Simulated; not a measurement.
GaSe (GaSe-type monolayer), computed twice by G0W0.

The cell holds 4 atoms: 2 Ga and 2 Se. Cell: a = 3.817 Å, b = 3.817 Å, c = 32.800 Å, α = 90.0°, β = 90.0°, γ = 120.0°. Vacuum lies along c.

```xyz
4
Lattice="3.8170 0.0000 0.0000 -1.9085 3.3056 0.0000 0.0000 0.0000 32.8000" Properties=species:S:1:pos:R:3
Ga    0.0000    2.2037   17.6343
Ga    0.0000    2.2037   15.1657
Se    1.9085    1.1019   18.8052
Se    1.9085    1.1019   13.9948
```

The structure was relaxed with PBE. The runs that relaxed it are not among those shown. PAW set soft_1, made with PBE.

The first (start PBE, 6×6×1 mesh, 503 empty bands, screening to 66 eV; 1 × NVIDIA H100 80GB HBM3 (shared by 6 runs) with 3 threads of AMD EPYC 7R13 (Zen 3), shared host) gave, on its mesh: starting gap 1.81 eV, G0W0 gap 3.21 eV, mean of 1 + 4πα/V (set by the cell height) 2.28, 38 s.

Q: The second changes frequency model from contour deformation to plasmon pole. What does it give?

It gave: starting gap 1.81 eV, G0W0 gap 3.29 eV, mean of 1 + 4πα/V (set by the cell height) 2.28, 56 s. The G0W0 gap moves by +0.08 eV, +0.00 eV from the start and +0.08 eV from the correction. Σc changes by −0.06 eV at the valence top and +0.02 eV at the conduction bottom, and Σx − Vxc between them by +0.00 eV.

Limits: not at the basis limit; coarse mesh for a sheet; no spin-orbit coupling.

[Paths, hosts, dates, memory and timing lines, banners, echoed tables and standing remarks are left out of the program output.]

[Logs are printed without paths, hosts, clocks, repeated set-up lines and the standing remarks that a program may print on its own settings, such as how far it seeks lower states.]

[Runs of the session that timed out or met a known fault of the program may be left out.]

[Cells called generated may have been cut or substituted from an entry of the Crystallography Open Database or the Materials Project.]

[Hosts, paths, dates, database ids (printed as entryN), source tags and the programs' standing remarks are cut or masked in the printed files.]
